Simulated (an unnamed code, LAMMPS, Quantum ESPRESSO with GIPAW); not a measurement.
# P2Si3Na8O15: from melt to NMR spectrum, part 3 of 3

LAMMPS, the unnamed code and Quantum ESPRESSO with GIPAW; PBE.

So far. Step 3 (Electric field gradients): ELF in the ac plane at fractional y = 0.389, with atoms of P and Na and O within 0.2 Å of it. It is the smooth field of the valence electrons, not physical close to the nuclei.

**5. Magnetic response**

Level of this step: DFT, PBE, plane-wave PAW (pslibrary 1.0.0 recipes), scalar-relativistic, GIPAW shieldings (Quantum ESPRESSO with GIPAW).

A weak, long-wave magnetic field induces currents, and the field that they make at each nucleus is its shielding.

The input, nmr.in:

```
&inputgipaw
  job = 'nmr'
  prefix = 'x'
  tmp_dir = './tmp/'
  restart_mode = 'from_scratch'
  verbosity = 'low'
  q_gipaw = 0.01
  spline_ps = .true.
  conv_threshold = 1.0d-12
  use_nmr_macroscopic_shape = .false.
  pawproj(1) = .true.
  pawproj(2) = .true.
  pawproj(3) = .true.
  pawproj(4) = .true.
/
```

Launch:

```
> mpirun -np 4 gipaw.x -in nmr.in > nmr.out
```

The log of the run:

```text
[banner, memory and clock lines left out]
[a note of our patched build left out]

     Parallelizing q-star over 1 images

     IMPORTANT: XC functional enforced from input :
     Exchange-correlation= PBE
                           (   1   4   3   4   0   0   0)
     Any further DFT definition will be discarded
     Please, verify this is what you really want

     Check: negative core charge=   -0.000001
[...]
alpha_pv=    101.2460 eV

     spline_ps is .false., expect some extrapolation errors

     q-space interpolation up to    84.00 Rydberg

     GIPAW job: nmr
     NMR macroscopic correction: no
[...]
Computing the magnetic susceptibility     isolve=0    ethr=  0.1000E-11
     Starting from scratch
     k-point #    1 of     4      pool #  1
[...]
End of magnetic susceptibility calculation

     f-sum rule (1st term):
          -156.1419         -0.0051          0.0052
            -0.0048       -156.0544          0.0089
             0.0049          0.0085       -156.1253

     f-sum rule (2nd term):
            -5.8087          0.0084         -0.0046
             0.0087         -5.8340         -0.0056
            -0.0044         -0.0057         -5.8125

     f-sum rule (should be  -161.9229):
          -161.9506          0.0033          0.0006
             0.0039       -161.8884          0.0033
             0.0005          0.0029       -161.9378

[... susceptibilities left out ...]
     Contributions to the NMR chemical shifts: -------------------------------

     Macroscopic shape contribution in ppm:                    0.00
             0.0000          0.0000          0.0000
             0.0000          0.0000          0.0000
             0.0000          0.0000          0.0000

     Core contribution in ppm:

     Atom  1  P   pos: (  0.934969  0.362859  0.223190)  core sigma:         908.79
     Atom  2  P   pos: (  0.316249  0.751432  0.326491)  core sigma:         908.79
     Atom  3  Si  pos: (  0.182043  0.425827  0.845273)  core sigma:         837.79
     Atom  4  Si  pos: (  0.070021  0.183761  0.542042)  core sigma:         837.79
     Atom  5  Si  pos: (  0.707384  0.173843  0.636783)  core sigma:         837.79
     Atom  6  Na  pos: (  1.025544  0.633691  0.500435)  core sigma:         377.27
     Atom  7  Na  pos: (  0.684325  0.781646  0.327207)  core sigma:         377.27
     Atom  8  Na  pos: (  0.516404  0.458601  0.617051)  core sigma:         377.27
     Atom  9  Na  pos: (  0.808972  0.586646  0.840694)  core sigma:         377.27
     Atom 10  Na  pos: (  0.372640  0.344144  0.292538)  core sigma:         377.27
     Atom 11  Na  pos: (  0.401957  0.747296  0.849580)  core sigma:         377.27
     Atom 12  Na  pos: (  0.594194  0.237362  0.038336)  core sigma:         377.27
     Atom 13  Na  pos: (  1.018195  0.858308  0.943590)  core sigma:         377.27
     Atom 14  O   pos: (  0.378181  0.442326  0.880819)  core sigma:         271.07
     Atom 15  O   pos: (  0.146150  0.262828  0.712588)  core sigma:         271.07
     Atom 16  O   pos: (  0.157477  0.684045  0.248899)  core sigma:         271.07
     Atom 17  O   pos: (  0.091779  0.591219  0.780809)  core sigma:         271.07
     Atom 18  O   pos: (  0.903581  0.099413  0.565446)  core sigma:         271.07
[...]
Atom 28  O   pos: (  0.750814  0.345821  0.734167)  core sigma:         271.07

     Bare contribution in ppm:

     Atom  1  P   pos: (  0.934969  0.362859  0.223190)  bare sigma:         -39.54
[...]
Atom  2  P   pos: (  0.316249  0.751432  0.326491)  bare sigma:         -40.52
[...]
Atom  3  Si  pos: (  0.182043  0.425827  0.845273)  bare sigma:         -26.18
[...]
Atom  4  Si  pos: (  0.070021  0.183761  0.542042)  bare sigma:         -26.49
[...]
Atom  5  Si  pos: (  0.707384  0.173843  0.636783)  bare sigma:         -27.40
[...]
Atom  4  Si  pos: (  0.070021  0.183761  0.542042)  Total sigma:         429.03
[...]
Si      4    anisotropy:     54.67    eta:    0.9896
[...]
Atom  5  Si  pos: (  0.707384  0.173843  0.636783)  Total sigma:         384.73
[...]
Si      5    anisotropy:   -118.17    eta:    0.6038
[...]
Atom  6  Na  pos: (  1.025544  0.633691  0.500435)  Total sigma:         537.31
[...]
Na      6    anisotropy:    -25.47    eta:    0.9378
[...]
Atom  7  Na  pos: (  0.684325  0.781646  0.327207)  Total sigma:         550.23
[...]
Na      7    anisotropy:     23.70    eta:    0.4654
[...]
Atom  8  Na  pos: (  0.516404  0.458601  0.617051)  Total sigma:         522.05
[...]
Na      8    anisotropy:     33.24    eta:    0.9317
[...]
Atom  9  Na  pos: (  0.808972  0.586646  0.840694)  Total sigma:         514.09
[...]
Na      9    anisotropy:     35.07    eta:    0.6262
[...]
Atom 10  Na  pos: (  0.372640  0.344144  0.292538)  Total sigma:         556.25
[...]
Na     10    anisotropy:     27.33    eta:    0.7907
[...]
Atom 11  Na  pos: (  0.401957  0.747296  0.849580)  Total sigma:         549.61
[...]
Na     11    anisotropy:     28.79    eta:    0.8975
[...]
Atom 12  Na  pos: (  0.594194  0.237362  0.038336)  Total sigma:         528.29
[...]
Na     12    anisotropy:    -19.08    eta:    0.4139
[...]
Atom 13  Na  pos: (  1.018195  0.858308  0.943590)  Total sigma:         550.63
[...]
Na     13    anisotropy:    -24.98    eta:    0.8846
[...]
Atom 14  O   pos: (  0.378181  0.442326  0.880819)  Total sigma:         213.80
[...]
O      14    anisotropy:     76.16    eta:    0.1856
[...]
Atom 15  O   pos: (  0.146150  0.262828  0.712588)  Total sigma:         195.51
[...]
O      15    anisotropy:     86.14    eta:    0.1331
[...]
Atom 16  O   pos: (  0.157477  0.684045  0.248899)  Total sigma:         141.23
[...]
O      16    anisotropy:     89.87    eta:    0.3116
[...]
Atom 17  O   pos: (  0.091779  0.591219  0.780809)  Total sigma:         209.45
[...]
O      17    anisotropy:     76.78    eta:    0.0882
[...]
Atom 18  O   pos: (  0.903581  0.099413  0.565446)  Total sigma:         181.06
[...]
O      18    anisotropy:     59.27    eta:    0.3383
[...]
Atom 19  O   pos: (  0.424732  0.615621  0.407009)  Total sigma:         166.45
[...]
O      19    anisotropy:     98.32    eta:    0.3110
[...]
Atom 20  O   pos: (  0.030681  0.336301  0.405744)  Total sigma:         151.77
[...]
O      20    anisotropy:     95.73    eta:    0.0809
[...]
Atom 21  O   pos: (  0.646801  0.027952  0.766370)  Total sigma:         213.78
[...]
O      21    anisotropy:     54.98    eta:    0.6372
[...]
Atom 22  O   pos: (  0.840300  0.202220  0.197541)  Total sigma:         149.34
[...]
O      22    anisotropy:     74.95    eta:    0.1045
[...]
Atom 23  O   pos: (  0.093364  0.329316  0.105041)  Total sigma:         148.44
[...]
O      23    anisotropy:     98.69    eta:    0.1092
[...]
Atom 24  O   pos: (  0.586907  0.206483  0.479934)  Total sigma:         192.64
[...]
O      24    anisotropy:     61.24    eta:    0.3781
[...]
Atom 25  O   pos: (  0.837889  0.524229  0.213438)  Total sigma:         164.38
[...]
O      25    anisotropy:     85.25    eta:    0.2786
[...]
Atom 26  O   pos: (  0.225371  0.074140  0.464796)  Total sigma:         150.07
[...]
O      26    anisotropy:    111.55    eta:    0.1800
[...]
Atom 27  O   pos: (  0.418489  0.861373  0.206612)  Total sigma:         162.22
[...]
O      27    anisotropy:     95.12    eta:    0.2639
[...]
Atom 28  O   pos: (  0.750814  0.345821  0.734167)  Total sigma:         197.71
[...]
O      28    anisotropy:     57.06    eta:    0.3212
[...]
```

This build of gipaw.x prints that it isn't audited and that its numbers are no references by themselves.

The f-sum rule, a check on cutoff and mesh, is missed by at most 0.035 electrons on its diagonal, or 0.001 an atom.

**6. NMR parameters atom by atom**

A spectrum shows classes of sites and no single atoms, so each atom is labelled by its neighbours.

Reference lines, from the same functional and files: 29Si: δ = (307.6 − σ) / 1.246, zero at TMS, fitted to 11 measured sites in Al2Si2O5(OH)4, Al2SiO5, BaSiO3, Li2Si2O5, LiAlSi2O6, Mg3Si4O10(OH)2, Na2Si2O5, SiO2 and SrLi2SiO4 and others, with a scatter of 1.4 ppm (standard error over the points kept); 31P: δ = (280.8 − σ) / 1.327, zero at 85 % H3PO4, fitted to 6 measured sites in AlPO4, BPO4, CaHPO4·2H2O, GaPO4, Li3PO4 and NH4H2PO4, with a scatter of 0.93 ppm (standard error over the points kept); 23Na: δ = (558.5 − σ) / 1.367, zero at aqueous Na+, fitted to 5 measured sites in Na2S, Na2Si2O5, NaCl, NaF and NaOH, with a scatter of 2.9 ppm (standard error over the points kept); 17O: δ = (263.5 − σ) / 1.182, zero at liquid water, fitted to 7 measured sites in Al2O3, Li2SO4·H2O, MgO, Na2Si2O5 and SiO2, with a scatter of 5.0 ppm (standard error over the points kept). Those crystals were relaxed in atoms and cell by the unnamed code on the PAW set used for this model (soft_1). The σ that goes into the lines is σ_iso plus the shape term of a spherical sample, 7.3 ppm here. The silicon line rests on four-coordinate oxides alone. Of the shifts, some of 23Na (fitted from 7.17 to 49.8 ppm) lie beyond the fitted range, where the error can exceed the scatter.

The shieldings hold no macroscopic shape term. Neighbours count within bond cut-offs, each next neighbour once, also across a shared edge; Qn counts bridges to any network cation, and angles are those at anions between two network cations; modifiers count anions within a fixed reach (Li 2.6, Na and Ca 3.0, Sr 3.2, Ba 3.4, K 3.45 Å to O), and bonds to H stay out of an anion's mean; (×n) marks like atoms. Qn is a tetrahedron with n bridging anions; a number in brackets is a coordination number. C_Q is for 23Na and 17O.

```csv
atom,surroundings,further,mean bond (Å),bridge angle (°),σ_iso (ppm),span (ppm),δ_iso (ppm),C_Q (MHz),η_Q
P1,Q2,next 2 Si,1.566,139,291.0,225.8,-13.2,-,-
P2,Q1,next 1 Si,1.565,145,272.3,157.9,0.9,-,-
Si3,Q2,"next 1 P, 1 Si",1.658,149,406.9,186.7,-85.5,-,-
Si4,Q4,"next 2 P, 2 Si",1.644,139,429.0,72.7,-103.3,-,-
Si5,Q1,next 1 Si,1.664,126,384.7,142.0,-67.8,-,-
Na6,Na[6],-,2.499,-,537.3,33.4,10.1,5.20,0.66
Na7,Na[5],-,2.463,-,550.2,27.4,0.7,3.88,0.63
Na8,Na[4],-,2.323,-,522.0,43.6,21.3,4.77,0.85
Na9,Na[4],-,2.273,-,514.1,42.4,27.1,-4.10,0.38
Na10,Na[7],-,2.640,-,556.2,34.5,-3.7,4.29,0.68
Na11,Na[4],-,2.524,-,549.6,37.4,1.1,-3.27,0.57
Na12,Na[5],-,2.379,-,528.3,21.7,16.7,2.77,0.54
Na13,Na[6],-,2.598,-,550.6,32.3,0.4,4.64,0.56
O14,non-bridging Si-O,near 4 Na,1.607,-,213.8,80.9,35.9,-2.97,0.37
O15,bridging Si-O-Si,near 1 Na,1.671,152,195.5,90.0,51.4,-6.21,0.35
O16,non-bridging P-O,near 2 Na,1.519,-,141.2,99.2,97.3,-4.93,0.14
O17,non-bridging Si-O,near 4 Na,1.600,-,209.4,79.0,39.6,-2.80,0.13
O18,bridging Si-O-Si,near 2 Na,1.702,126,181.1,66.0,63.6,-5.10,0.51
O19,non-bridging P-O,near 3 Na,1.539,-,166.5,108.5,76.0,-5.48,0.02
O20,bridging P-O-Si,near 2 Na,1.657,131,151.8,98.3,88.4,-7.25,0.38
O21,non-bridging Si-O,near 3 Na,1.641,-,213.8,66.7,35.9,-2.90,0.11
O22,non-bridging P-O,near 3 Na,1.512,-,149.3,77.6,90.4,-5.83,0.18
O23,bridging P-O-Si,near 2 Na,1.653,146,148.4,102.3,91.2,-7.82,0.27
O24,non-bridging Si-O,near 3 Na,1.610,-,192.6,69.0,53.8,-3.32,0.50
O25,non-bridging P-O,near 3 Na,1.515,-,164.4,93.2,77.7,-5.68,0.30
O26,bridging P-O-Si,near 2 Na,1.654,145,150.1,118.2,89.8,-7.75,0.04
O27,non-bridging P-O,near 4 Na,1.543,-,162.2,103.5,79.5,-5.75,0.24
O28,non-bridging Si-O,near 3 Na,1.626,-,197.7,63.2,49.5,-2.89,0.27
```

Gathered by surroundings (P_Q = |C_Q| (1 + η²/3)^½):

| nucleus | surroundings | atoms | scale | mean (ppm) | range (ppm) | mean P_Q (MHz) |
| --- | --- | --- | --- | --- | --- | --- |
| 29Si | Q1 | 1 | δ_iso | -67.8 | - | - |
| 29Si | Q2 | 1 | δ_iso | -85.5 | - | - |
| 29Si | Q4 | 1 | δ_iso | -103.3 | - | - |
| 31P | Q1 | 1 | δ_iso | 0.9 | - | - |
| 31P | Q2 | 1 | δ_iso | -13.2 | - | - |
| 23Na | Na[4] | 3 | δ_iso | 16.5 | 1.1 to 27.1 | 4.32 |
| 23Na | Na[5] | 2 | δ_iso | 8.7 | 0.7 to 16.7 | 3.52 |
| 23Na | Na[6] | 2 | δ_iso | 5.3 | 0.4 to 10.1 | 5.22 |
| 23Na | Na[7] | 1 | δ_iso | -3.7 | - | 4.61 |
| 17O | bridging P-O-Si | 3 | δ_iso | 89.8 | 88.4 to 91.2 | 7.69 |
| 17O | non-bridging P-O | 5 | δ_iso | 84.2 | 76.0 to 97.3 | 5.57 |
| 17O | bridging Si-O-Si | 2 | δ_iso | 57.5 | 51.4 to 63.6 | 5.83 |
| 17O | non-bridging Si-O | 5 | δ_iso | 42.9 | 35.9 to 53.8 | 3.03 |

Simulated spectrum: 29Si MAS at 20 kHz, 18.8 T (159.2 MHz), lines broadened by 4 ppm; rigid lattice, with dipolar and J couplings left out.

δ (ppm), intensity and a bar:
```
       85       0.00 
       75       0.00 
       66       0.00 
       57       0.02 
       48       0.00 
       38       0.02 #
       29       0.00 
       20       0.00 
       11       0.00 
        2       0.00 
       -8       0.00 
      -17       0.00 
      -26       0.00 
      -35       0.00 
      -45       0.00 
      -54       0.00 
      -63       0.06 ##
      -68       0.98 #############################
      -72       0.06 ##
      -82       0.10 ###
      -85       0.95 #############################
      -91       0.04 #
     -100       0.21 ######
     -103       1.00 ##############################
     -109       0.02 #
     -119       0.00 
     -128       0.00 
     -137       0.00 
     -146       0.00 
     -156       0.00 
     -165       0.00 
     -174       0.00 
     -183       0.00 
     -193       0.02 #
     -202       0.00 
     -211       0.03 #
     -220       0.00 
     -229       0.00 
     -238       0.00
```

Well-separated maxima, weaker and overlapping ones left out (ppm: height): -68: 0.98, -85: 0.95, -103: 1.00. Spinning sidebands lie 126 ppm apart.

Simulated spectrum: 31P MAS at 10 kHz, 16.4 T (282.9 MHz), lines broadened by 2 ppm; rigid lattice, with dipolar and J couplings left out.

δ (ppm), intensity and a bar:
```
    125.4       0.00 
    116.9       0.00 
    108.3       0.01 
     99.8       0.00 
     91.3       0.01 
     82.8       0.00 
     74.2       0.00 
     71.7       0.13 ####
     65.7       0.00 
     57.2       0.11 ###
     48.6       0.00 
     40.1       0.00 
     36.1       0.25 ########
     31.6       0.00 
     23.1       0.32 ##########
     22.1       0.58 ##################
     14.5       0.00 
      6.0       0.01 
      1.0       1.00 ##############################
     -2.5       0.02 #
    -11.0       0.05 #
    -13.0       0.60 ##################
    -19.6       0.00 
    -28.1       0.00 
    -34.6       0.46 ##############
    -36.6       0.04 #
    -45.2       0.01 
    -48.7       0.33 ##########
    -53.7       0.00 
    -62.2       0.00 
    -70.7       0.03 #
    -79.3       0.00 
    -83.8       0.19 ######
    -87.8       0.00 
    -96.3       0.00 
   -104.8       0.00 
   -113.4       0.00 
   -121.9       0.00 
   -130.4       0.00 
   -138.9       0.00 
   -147.5       0.00 
   -156.0       0.00 
   -164.5       0.00 
   -173.1       0.00
```

Well-separated maxima, weaker and overlapping ones left out (ppm: height): 71.7: 0.13, 57.7: 0.12, 36.1: 0.25, 22.1: 0.58, 1.0: 1.00, -13.0: 0.60, -34.6: 0.46, -48.7: 0.33, -83.8: 0.19. Spinning sidebands lie 35 ppm apart.

Simulated spectrum: 23Na fast MAS, 20 T (225.4 MHz), central transition to second order, lines broadened by 5 ppm; rigid lattice, with dipolar and J couplings and satellite transitions left out.

δ (ppm), intensity and a bar:
```
     48.1       0.00 
     45.3       0.00 
     42.5       0.00 
     39.7       0.00 
     36.9       0.00 
     34.0       0.01 
     31.2       0.01 
     28.4       0.03 #
     25.6       0.12 ####
     22.8       0.23 #######
     19.9       0.32 #########
     17.1       0.45 #############
     14.3       0.64 ###################
     13.1       0.66 ####################
     11.5       0.61 ##################
      8.7       0.46 ##############
      5.8       0.36 ###########
      3.0       0.32 ##########
      0.2       0.49 ###############
     -2.6       0.80 ########################
     -5.4       0.98 ##############################
     -6.4       1.00 ##############################
     -8.3       0.95 #############################
    -11.1       0.76 #######################
    -13.9       0.61 ##################
    -16.7       0.44 #############
    -19.5       0.27 ########
    -22.3       0.16 #####
    -25.2       0.09 ###
    -28.0       0.04 #
    -30.8       0.01 
    -33.6       0.01 
    -36.4       0.00 
    -39.3       0.00 
    -42.1       0.00 
    -44.9       0.00 
    -47.7       0.00 
    -50.3       0.00
```

Well-separated maxima, weaker and overlapping ones left out (ppm: height): 13.1: 0.66, -6.4: 1.00.

**7. Outcome**

```
non-bridging anions per network cation : 2.00
29Si in Q1                             : 1 atom, mean δ_iso -67.8 ppm
29Si in Q2                             : 1 atom, mean δ_iso -85.5 ppm
29Si in Q4                             : 1 atom, mean δ_iso -103.3 ppm
31P in Q1                              : 1 atom, mean δ_iso 0.9 ppm
31P in Q2                              : 1 atom, mean δ_iso -13.2 ppm
23Na, Na with 4 neighbours             : 3 atoms, mean δ_iso 16.5 ppm, mean P_Q 4.32 MHz
23Na, Na with 5 neighbours             : 2 atoms, mean δ_iso 8.7 ppm, mean P_Q 3.52 MHz
23Na, Na with 6 neighbours             : 2 atoms, mean δ_iso 5.3 ppm, mean P_Q 5.22 MHz
23Na, Na with 7 neighbours             : 1 atom, mean δ_iso -3.7 ppm, mean P_Q 4.61 MHz
17O, bridging P-O-Si                   : 3 atoms, mean δ_iso 89.8 ppm, mean P_Q 7.69 MHz
17O, non-bridging P-O                  : 5 atoms, mean δ_iso 84.2 ppm, mean P_Q 5.57 MHz
17O, bridging Si-O-Si                  : 2 atoms, mean δ_iso 57.5 ppm, mean P_Q 5.83 MHz
17O, non-bridging Si-O                 : 5 atoms, mean δ_iso 42.9 ppm, mean P_Q 3.03 MHz
```

What this shows: The 28 atoms fall into 13 classes of surroundings; 29Si covers δ_iso -103.3 to -67.8 ppm over Q1, Q2 and Q4. The mean 29Si shift falls with the number of bridging anions, by 9 to 18 ppm per bridge from Q1 to Q4, the order on which Qn assignments rest, though with so few atoms angles weigh in as well. The mean 31P shift falls with the number of bridging anions, by 14 ppm per bridge from Q1 to Q2, the order on which Qn assignments rest, though with so few atoms angles weigh in as well. The 23Na shift falls as the mean bond lengthens (correlation -0.94 over 8 atoms). Non-bridging oxygens have smaller couplings than bridging ones (mean P_Q 4.3 against 6.9 MHz), as their bonds to the modifiers are more ionic. The cell grew by 1.4 % in volume. The shares of structural units belong to this one small cell, cooled at 50 K/ps, and are not those of a real glass; strain and the lack of motion tend to raise C_Q of tetrahedral and modifier sites. In tests on four oxide crystals this set-up gave field gradients 4 to 9 % above those of a second PAW code at oxygen, and 6 % below at Al in corundum. The k mesh (2×2×2, shifted) is coarse and was not converged for this cell.

[Banner, clock, file and message-heading lines were taken out of the pw.x and gipaw.x logs.]

[Logs are printed without paths, hosts, clocks, repeated set-up lines and the standing remarks that a program may print on its own settings, such as how far it seeks lower states.]

[Hosts, paths, dates, database ids (printed as entryN), source tags and the programs' standing remarks are cut or masked in the printed files.]

[Where a shifted k mesh is named, it is that of the shielding runs; field gradients and relaxations by the unnamed code can have run on the unshifted mesh.]

[This study's Quantum ESPRESSO runs used a patched development version (8.0dev).]
